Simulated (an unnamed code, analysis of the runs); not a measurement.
**Scatterers in a linear Al chain**

Wanted: T(E), conductance and thermopower of the chain with each of a few defects.

Program: the unnamed code. Level of theory: DFT PBE, plane waves, PAW; relaxation of a chain's period, in the first sound run; inputs show where later runs differ. Results are calculated unless marked as measured.

This is a report of a sequence of runs, with most program output left out.

## Step 1: The starting structure

The cell holds 1 atom: 1 Al. Cell: a = 7.500 Å, b = 7.500 Å, c = 2.251 Å, α = 90.0°, β = 90.0°, γ = 90.0°. Vacuum lies along a and b. The structure's axis is c.

## Step 2: Relaxing the period

Band widths follow the bond lengths, so the chain is relaxed first. The atoms and the third cell vector are free; the box across stays fixed as vacuum. Moments are seeded so that a magnetic state can form if it lies lower. A Fermi-Dirac smearing is set since the result may be a metal. The pressure printed is a third of the stress's trace over the whole box, vacuum included; only the stress along the axis is relaxed.

Input file input.yaml:

```yaml
crystal:
  lattice:
    - [7.5, 0.0, 0.0]
    - [0.0, 7.5, 0.0]
    - [0.0, 0.0, 2.2506]
  atoms:
    - { symbol: Al, position: [0.5, 0.5, 0.0], spin: 0.5 }
magnetization:
  spin_polarized: true
kpoints:
  mp_grid: { grid: [1, 1, 36] }
scf:
  occupations: { method: fermi_dirac, width: 0.05 }
hamiltonian:
  xc: pbe
relax:
  cell: { fix: [a, b, alpha, beta, gamma] }
  max_steps: 60
```

Launch:

```
dft run input.yaml --threads 4 --pin off --max-ram 8192MiB --backend cpu --events-out ev --progress --plain --runs-dir out
```

Run time: 4.6 s. Hardware: 4 threads of Arm Neoverse V1, shared host; peak memory 0.34 GiB.

Step by step:

```csv
step,energy less that of the first step (eV),largest force component (eV/Å),pressure (GPa),volume (Å³)
1,0.0000,0.0000,2.04,126.60
2,-0.1280,0.0000,0.78,132.13
3,-0.1482,0.0000,0.28,134.94
4,-0.1494,0.0000,0.14,135.85
5*,-0.1505,0.0000,0.15,135.85
```

Relaxation steps marked * repeat the geometry before them on a plane-wave basis chosen anew for their cell, so energy and pressure can jump there.

```csv
cell as run,before,after,change
c (Å),2.251,2.415,+7.3 %
```

The relaxed structure:

```xyz
1
Lattice="7.5000 0.0000 0.0000 0.0000 7.5000 0.0000 0.0000 0.0000 2.4152" Properties=species:S:1:pos:R:3
Al    3.7500    3.7500    0.0000
```

Numbers from this step:

- energy at zero smearing: -535.5618 eV
- cell length along the wire: 2.415 Å

The cell's length comes to 2.415 Å with no moment.

## Step 3: The perfect wire

This step: DFT PBE, plane waves, PAW; channels and complex bands of a perfect chain (unnamed code).

At the relaxed period the Bloch states of the perfect chain are found at each energy: those that move forward count the open channels, and those that decay describe how a disturbance dies away inside the wire itself. An energy step of 0.035 eV is under the 0.039 eV that the program asks for its thermal average at 300 K.

Input file input.yaml:

```yaml
crystal:
  lattice:
    - [7.5, 0.0, 0.0]
    - [0.0, 7.5, 0.0]
    - [0.0, 0.0, 2.4151928503]
  atoms:
    - { symbol: Al, position: [0.5, 0.5, 0.0] }
kpoints:
  mp_grid: { grid: [1, 1, 34] }
scf:
  occupations: { method: fermi_dirac, width: 0.05 }
hamiltonian:
  xc: pbe
output:
  transmission:
    e_range: [-2, 2]
    de: 0.035
    kmesh: [1, 1]
    reduced_basis: true
    leads: [[0, 0]]
```

It took 5.2 s on 4 threads; peak memory 0.36 GiB.

This step gave:

```
channels at the energy nearest the Fermi level, one spin : 2
conductance of the lead as this run defines it           : 2.000 G₀
band gap                                                 : 0 eV
```

The open channels of the lead, one spin by energy, zero at the Fermi level:

```csv
energy (eV),"open channels of the lead, one spin"
-2.000,1
-1.790,1
-1.615,1
-1.405,1
-1.195,0
-0.985,0
-0.810,0
-0.600,0
-0.390,0
-0.215,2
-0.005,2
0.205,2
0.415,2
0.590,2
0.800,3
1.010,3
1.185,3
1.395,3
1.605,3
1.815,3
```

The slowest values at each energy, most degenerate partners merged, listed up to 1.5 1/Å. The Im kz of the slowest decaying states by energy, zero at the Fermi level:

```csv
energy (eV),decay 1 (Å⁻¹),decay 2 (Å⁻¹),decay 3 (Å⁻¹),decay 4 (Å⁻¹)
-2.000,0.676,1.12,1.25,1.37
-1.790,0.630,1.10,1.23,1.35
-1.615,0.590,1.08,1.21,1.34
-1.405,0.537,1.05,1.19,1.32
-1.195,0.0504,0.479,1.02,1.17
-0.985,0.0845,0.413,0.996,1.14
-0.810,0.0999,0.348,0.973,1.12
-0.600,0.111,0.249,0.944,1.10
-0.390,0.0551,0.116,0.915,1.07
-0.215,0.116,0.889,1.05,1.19
-0.005,0.112,0.858,1.02,1.17
0.205,0.103,0.825,0.996,1.14
0.415,0.0867,0.791,0.968,1.12
0.590,0.0653,0.761,0.944,1.10
0.800,0.724,0.914,1.07,1.19
1.010,0.684,0.884,1.05,1.17
1.185,0.650,0.857,1.03,1.15
1.395,0.605,0.824,0.998,1.12
1.605,0.557,0.790,0.970,1.10
1.815,0.505,0.754,0.941,1.07
```

By hand: the program gives 2.7549 × 10^14 S/m² over the cell's cross-section of 56.25 Å² = 5.625 × 10^-19 m², so one cell conducts 1.550 × 10^-4 S. Divided by G0 = 2e²/h = 7.748 × 10^-5 S this is 2.00 G0, a resistance of 6.45 kΩ.

At the computed energy nearest the Fermi level there are 2 channels a spin, and the thermal average gives 2.00 G₀.

## Step 4: Relaxation of the scattering region, 14 atoms

This step: DFT PBE, plane waves, PAW; relaxation of a junction in a chain, ends held (unnamed code).

System of this step: linear Al chain, two Al replaced by Li, 2 periods apart. The cell holds 14 atoms: 12 Al and 2 Li. Its edges and angles: a = 7.500 Å, b = 7.500 Å, c = 34.065 Å, α = 90.0°, β = 90.0°, γ = 90.0°. Regions: held atoms, 8 atoms (8 Al); free atoms, 6 atoms (4 Al and 2 Li). Vacuum lies along a and b. The structure's axis is c.

6 atoms at the defect are free to relax, while 8 stay where the perfect chain has them, so that the ends still repeat as a lead.

Input file input.yaml:

```yaml
crystal:
  lattice:
    - [7.5, 0.0, 0.0]
    - [0.0, 7.5, 0.0]
    - [0.0, 0.0, 34.0646999044]
  atoms:
    - { symbol: Al, position: [0.5, 0.5, 0.0] }
    - { symbol: Al, position: [0.5, 0.5, 0.070900165] }
    - { symbol: Al, position: [0.5, 0.5, 0.14180033] }
    - { symbol: Al, position: [0.5, 0.5, 0.212700496] }
    - { symbol: Al, position: [0.5, 0.5, 0.283600661] }
    - { symbol: Al, position: [0.5, 0.5, 0.354500826] }
    - { symbol: Li, position: [0.5, 0.5, 0.427250413] }
    - { symbol: Al, position: [0.5, 0.5, 0.5] }
    - { symbol: Li, position: [0.5, 0.5, 0.572749587] }
    - { symbol: Al, position: [0.5, 0.5, 0.645499174] }
    - { symbol: Al, position: [0.5, 0.5, 0.716399339] }
    - { symbol: Al, position: [0.5, 0.5, 0.787299504] }
    - { symbol: Al, position: [0.5, 0.5, 0.85819967] }
    - { symbol: Al, position: [0.5, 0.5, 0.929099835] }
kpoints:
  mp_grid: { grid: [1, 1, 2] }
scf:
  occupations: { method: fermi_dirac, width: 0.05 }
hamiltonian:
  xc: pbe
relax:
  constraints: [{ sites: [0, 1, 2, 3, 10, 11, 12, 13] }]
  f_tol: 0.03
  max_steps: 40
```

The job ended after 11 s (4 threads; peak memory 1.5 GiB).

Step by step:

```csv
step,energy less that of the first step (eV),largest force component (eV/Å)
1,0.0000,0.6273
2,-0.0312,0.2492
3,-0.0387,0.0255
4,-0.0387,0.0255
```

The atoms that moved most (Å):

```csv
atom,dx,dy,dz,length
Li7,0.000,0.000,-0.089,0.089
Al5,0.000,0.000,-0.067,0.067
Al6,0.000,0.000,-0.064,0.064
Al8,0.000,0.000,-0.031,0.031
Li9,0.000,0.000,0.026,0.026
```

Final coordinates:

```cif
data_structure
_symmetry_space_group_name_H-M 'P 1'
_symmetry_Int_Tables_number 1
_cell_length_a 7.5000
_cell_length_b 7.5000
_cell_length_c 34.0647
_cell_angle_alpha 90.000
_cell_angle_beta 90.000
_cell_angle_gamma 90.000
_cell_volume 1916.14
loop_
_atom_site_label
_atom_site_type_symbol
_atom_site_fract_x
_atom_site_fract_y
_atom_site_fract_z
_atom_site_occupancy
Al1 Al 0.50000 0.50000 0.00000 1
Al2 Al 0.50000 0.50000 0.07090 1
Al3 Al 0.50000 0.50000 0.14180 1
Al4 Al 0.50000 0.50000 0.21270 1
Al5 Al 0.50000 0.50000 0.28163 1
Al6 Al 0.50000 0.50000 0.35262 1
Li7 Li 0.50000 0.50000 0.42463 1
Al8 Al 0.50000 0.50000 0.49908 1
Li9 Li 0.50000 0.50000 0.57351 1
Al10 Al 0.50000 0.50000 0.64543 1
Al11 Al 0.50000 0.50000 0.71640 1
Al12 Al 0.50000 0.50000 0.78730 1
Al13 Al 0.50000 0.50000 0.85820 1
Al14 Al 0.50000 0.50000 0.92910 1
```

This step gave:

- energy at zero smearing: -6833.8949 eV

The largest force component on a free atom ends at 0.025 eV/Å, under the limit of 0.03. The first Li ends nearest to Al at 2.45 Å and Al at 2.54 Å.

## Step 5: The open system, 14 atoms

This step: DFT PBE, plane waves, PAW; transmission of a junction in a chain (unnamed code).

The cell is now read as a scatterer between two semi-infinite leads, named by two sites one period apart. The scattering states in its self-consistent potential are matched to the leads' states at each energy. One point across is taken, as for a wire in vacuum.

Input file input.yaml:

```yaml
crystal:
  lattice:
    - [7.5, 0.0, 0.0]
    - [0.0, 7.5, 0.0]
    - [0.0, 0.0, 34.0646999044]
  atoms:
    - { symbol: Al, position: [0.5, 0.5, 0.0] }
    - { symbol: Al, position: [0.5, 0.5, 0.070900165] }
    - { symbol: Al, position: [0.5, 0.5, 0.14180033] }
    - { symbol: Al, position: [0.5, 0.5, 0.212700496] }
    - { symbol: Al, position: [0.5, 0.5, 0.2816299227] }
    - { symbol: Al, position: [0.5, 0.5, 0.3526180283] }
    - { symbol: Li, position: [0.5, 0.5, 0.4246319865] }
    - { symbol: Al, position: [0.5, 0.5, 0.4990769464] }
    - { symbol: Li, position: [0.5, 0.5, 0.5735076674] }
    - { symbol: Al, position: [0.5, 0.5, 0.6454339944] }
    - { symbol: Al, position: [0.5, 0.5, 0.716399339] }
    - { symbol: Al, position: [0.5, 0.5, 0.787299504] }
    - { symbol: Al, position: [0.5, 0.5, 0.85819967] }
    - { symbol: Al, position: [0.5, 0.5, 0.929099835] }
kpoints:
  mp_grid: { grid: [1, 1, 4] }
scf:
  occupations: { method: fermi_dirac, width: 0.05 }
hamiltonian:
  xc: pbe
output:
  transmission:
    e_range: [-2, 2]
    de: 0.035
    kmesh: [1, 1]
    reduced_basis: true
    leads: [[13, 0]]
  dos: { projected: true, e_range: [-4, 3] }
  write_potential: true
  write_density: true
  volumetric_format: npy
  elf: true
```

Elapsed: 23 s, on 4 threads; peak memory 1.4 GiB; 81 s of CPU time.

Numbers from this step:

| Item | Value |
| --- | --- |
| energy at zero smearing | -6833.8952 eV |
| transmission at the energy nearest the Fermi level, one spin | 0.02035 |
| step of the lead's Hamiltonian | 22.3 meV |
| conductance of the junction | 0.02130 G₀ |

Table of transmission, one spin by energy, zero at the Fermi level:

```csv
energy (eV),"transmission, one spin"
-2.000,1.9e-4
-1.790,3.2e-4
-1.615,5.0e-4
-1.405,7.0e-4
-1.195,0
-0.985,0
-0.810,0
-0.600,0
-0.390,0
-0.215,0.00168
-0.005,0.0203
0.205,0.0603
0.415,0.462
0.520,1.99
0.590,1.08
0.800,0.207
1.010,0.118
1.185,0.0974
1.395,0.0919
1.605,0.0984
1.815,0.118
```

Open channels of the lead, one spin against energy, zero at the Fermi level:

```csv
energy (eV),"open channels of the lead, one spin"
-2.000,1
-1.895,1
-1.790,1
-1.685,1
-1.615,1
-1.510,1
-1.405,1
-1.300,1
-1.195,0
-1.090,0
-0.985,0
-0.915,0
-0.810,0
-0.705,0
-0.600,0
-0.495,0
-0.390,0
-0.285,2
-0.215,2
-0.110,2
-0.005,2
0.100,2
0.205,2
0.310,2
0.415,2
0.485,2
0.590,2
0.695,2
0.800,3
0.905,3
1.010,3
1.115,3
1.185,3
1.290,3
1.395,3
1.500,3
1.605,3
1.710,3
1.815,3
1.885,3
```

Projected DOS an atom over height of the atomic layer and energy from the Fermi level. Layers: Al Al Al Al Al Al Li Al Li Al Al Al Al Al (hydrogen named only where alone); broadened by a Gaussian of 0.15 eV, since few k-points sample the long cell.

Ten even steps from '_' (0.00 states/eV) to '@' (6.23 states/eV), each cell a mean:
```
........__..______..__......
__::__::__::______::__::__::
....__..__..__::__..__..__..
::__....__::__@@__::__....__
......__..::__%%__::..__....
..::....----__::__----..::::
::::::--==--__**__--==--::::
::::::::....__::__....::::::
____________________________
__________..______..________
__________::______::________
____________________________
____________________________
____________________________
____________________________
____________________________
____________________________
____________________________
____________________________
____________________________
____________________________
____________________________
```
Columns: height of the atomic layer (Å) from 0 to 31.6; rows upwards: energy from the Fermi level (eV) from -3.98 to 1.47.

ELF in the ca plane at fractional y = 0.500, with atoms of Al and Li within 0.2 Å of it. It is the smooth field of the valence electrons, not physical close to the nuclei.

Values in units of 1e-1, 11 rows by 16 columns, each cell a mean:
```
0.1 0.1 0.1 0.1 0.1 0.1 0.0 0.1 0.1 0.2 0.4 0.0 0.0 0.4 0.2 0.1
1.5 1.4 1.6 1.7 1.6 1.4 0.6 1.3 1.1 0.6 2.1 0.3 0.3 2.2 0.6 1.2
4.4 4.1 4.4 4.6 4.2 4.3 2.5 5.2 4.2 1.3 6.3 2.3 2.6 6.2 1.1 4.5
7.4 6.9 6.8 7.5 6.4 7.5 5.5 8.4 7.1 1.2 9.0 6.5 6.8 8.7 1.0 7.5
7.5 6.7 4.8 8.7 3.3 8.8 5.3 7.7 6.0 2.8 7.8 7.1 7.3 7.2 2.8 6.6
6.2 5.6 4.3 8.5 2.5 8.3 5.0 6.4 5.6 7.8 6.9 6.3 6.4 6.4 8.0 6.0
7.9 7.2 5.9 8.6 4.8 8.7 5.8 8.4 6.5 1.1 8.4 7.3 7.7 7.9 1.0 7.1
6.7 6.2 6.3 6.7 6.0 6.7 4.7 7.8 6.6 1.4 8.6 5.4 5.7 8.4 1.2 7.0
3.5 3.2 3.5 3.7 3.4 3.3 1.7 3.9 3.1 1.1 5.0 1.4 1.6 4.9 1.0 3.4
0.9 0.8 1.0 1.0 1.0 0.8 0.3 0.7 0.6 0.5 1.4 0.1 0.2 1.5 0.4 0.6
0.0 0.0 0.0 0.0 0.0 0.0 0.0 0.0 0.0 0.1 0.3 0.0 0.0 0.3 0.1 0.0
```
Columns run along c (16.0 Å, from fractional 0.15 to 0.62 of the cell), rows up along a (7.5 Å). Atoms in or near the plane, at fractional coordinates: Al at (0.21, 0.50), Al at (0.28, 0.50), Al at (0.35, 0.50), Li at (0.42, 0.50), Al at (0.50, 0.50), Li at (0.57, 0.50).

Valence density in the ca plane at fractional y = 0.500, with atoms of Al and Li within 0.2 Å of it. It is the smooth field of the valence electrons, not physical close to the nuclei.

Ten steps, logarithmic in the rise over the least value, from '0' (0.0 e/Å³) to '9' (6.6 e/Å³), each cell a mean:
```
00000000000000000000000000000000000000000000
00000000000000000000000000000000000000000000
00000000000000000000000000000000000000000000
00000000000000000000000000000000000000000000
00000000000000000000000000000000000000000000
11111111111111111111110000000000000000000000
22212222222222221112211100001111111111000011
22222222332222332222222111111222222221111112
23332223333222333322233236622332223332366323
23432112443212344211233269952332112332699523
23432113343212343311233258842332123332588423
23332223333222333222232213312232223322133122
22222222222222222222221100011122222211100112
11111111111111111111111000000111111110000001
00000000000000000000000000000000000000000000
00000000000000000000000000000000000000000000
00000000000000000000000000000000000000000000
00000000000000000000000000000000000000000000
00000000000000000000000000000000000000000000
00000000000000000000000000000000000000000000
```
Columns run along c (16.0 Å, from fractional 0.15 to 0.62 of the cell), rows up along a (7.5 Å). Atoms in or near the plane, at fractional coordinates: Al at (0.21, 0.50), Al at (0.28, 0.50), Al at (0.35, 0.50), Li at (0.42, 0.50), Al at (0.50, 0.50), Li at (0.57, 0.50).

Electrostatic potential energy in the ca plane at fractional y = 0.500, with atoms of Al and Li within 0.2 Å of it. With pseudopotentials it is smooth inside the atoms' cores, unlike the true potential.

Ten even steps from '0' (-21 eV) to '9' (2 eV), each cell a mean:
```
99999999999999999999999999999999999999999999
99999999999999999999999999999999999999999999
99999999999999999999999999999999999999999999
99999999999999999999999999999999999999999999
99999999999999999999999999999999899999999999
99999899999989999988899999999998888999999999
78987778898767888766789988889987667899888899
36774224776213677421478876678873114788766788
03640111462020265011047730048740111587300477
21521551240363153045227600027731551477100166
12530430351242154034137610037730330477200276
15762002674001476200158763368851002688633687
67886556887545788654678887788876446888877888
89998888999888999888899988899988778899988999
99999999999999999999999999999998888999999999
99999999999999999999999999999999999999999999
99999999999999999999999999999999999999999999
99999999999999999999999999999999999999999999
99999999999999999999999999999999999999999999
99999999999999999999999999999999999999999999
```
Columns run along c (16.0 Å, from fractional 0.15 to 0.62 of the cell; values clipped at the 3rd and 97th percentile), rows up along a (7.5 Å). Atoms in or near the plane, at fractional coordinates: Al at (0.21, 0.50), Al at (0.28, 0.50), Al at (0.35, 0.50), Li at (0.42, 0.50), Al at (0.50, 0.50), Li at (0.57, 0.50).

By hand: the program gives 2.9340 × 10^12 S/m² over the cell's cross-section of 56.25 Å² = 5.625 × 10^-19 m², so one cell conducts 1.650 × 10^-6 S. Divided by G0 = 2e²/h = 7.748 × 10^-5 S this is 0.0213 G0, a resistance of 606 kΩ.

The conductance is 0.0213 G₀, with 2 channels a spin open in the lead. The lead's Hamiltonian steps by 22.3 meV, which the program lets pass, though it counts in the error estimate. The largest term of the program's error estimate is 29 %.

## Step 6: Landauer integrals, 14 atoms

This step: Landauer integrals over the computed T(E), interpolated linearly between its energies (analysis of the runs above).

Conductance and thermopower are moments of T(E) over the thermal window; sliding the window along E stands for a gate that leaves T(E) rigid.

This step gave:

| Quantity | Value |
| --- | --- |
| conductance at 300 K, interpolated from T(E) | 0.02133 G₀ |
| thermopower at 300 K | -47.11 μV/K |
| Lorenz number over L0 | 0.9670 |

T(E) held rigid; rough near sharp steps of T(E). The conductance at 300 K by shift of the leads' level:

```csv
shift of the leads' level (eV),conductance at 300 K (G₀)
-0.150,0.00537
-0.050,0.0149
0.000,0.0213
0.100,0.0368
0.200,0.0633
0.300,0.142
0.350,0.251
0.450,0.934
0.550,1.46
0.600,1.04
0.700,0.407
0.800,0.218
0.900,0.152
0.950,0.134
1.050,0.112
1.150,0.101
1.200,0.0970
1.300,0.0930
1.400,0.0923
1.500,0.0941
1.550,0.0960
1.650,0.102
```

T(E) held rigid; rough near sharp steps of T(E). The thermopower at 300 K by shift of the leads' level:

```csv
shift of the leads' level (eV),thermopower at 300 K (μV/K)
-0.150,-91.2
-0.100,-73.7
-0.050,-58.8
0.050,-39.8
0.100,-37.7
0.150,-41.2
0.200,-50.3
0.300,-83.4
0.350,-99.4
0.400,-99.9
0.450,-74.9
0.550,21.5
0.600,58.5
0.650,70.8
0.700,63.0
0.800,36.4
0.850,27.4
0.900,21.1
0.950,16.6
1.050,10.4
1.100,8.16
1.150,6.24
1.200,4.57
1.300,1.79
1.350,0.604
1.400,-0.473
1.450,-1.47
1.550,-3.30
1.600,-4.19
1.650,-5.10
```

The two levels move by half the bias each and T(E) is held rigid. Table of current from the zero-bias T(E) by bias:

```csv
bias (V),current from the zero-bias T(E) (μA)
0.000,0
0.100,0.166
0.200,0.339
0.300,0.529
0.400,0.757
0.500,1.06
0.600,1.50
0.700,2.23
0.800,3.61
0.900,6.29
1.000,10.9
1.100,16.7
1.200,21.6
1.300,24.8
1.400,26.8
1.500,28.1
1.600,29.1
1.700,29.8
1.800,30.5
1.900,31.0
2.000,31.5
```

By hand, Mott's formula: S = −(π²k²T/3e) d ln T/dE, and π²k²T/3e = 7.33 μV/K × eV at 300 K. The computed T is 0.0114 at -0.075 eV and 0.0304 at +0.065 eV, so d ln T/dE ≈ 7.03 per eV and S ≈ -51.5 μV/K, against -47.1 from the integrals.

The thermopower is -47.1 μV/K. The Lorenz ratio is 0.97, where the Wiedemann-Franz law gives 1. Moving the level by up to 0.1 eV either way gives -74 to -38 μV/K.

(Part 1 of 3 ends here.)

[Logs are printed without paths, hosts, clocks, repeated set-up lines and the standing remarks that a program may print on its own settings, such as how far it seeks lower states.]

[Hosts, paths, dates, database ids (printed as entryN), source tags and the programs' standing remarks are cut or masked in the printed files.]
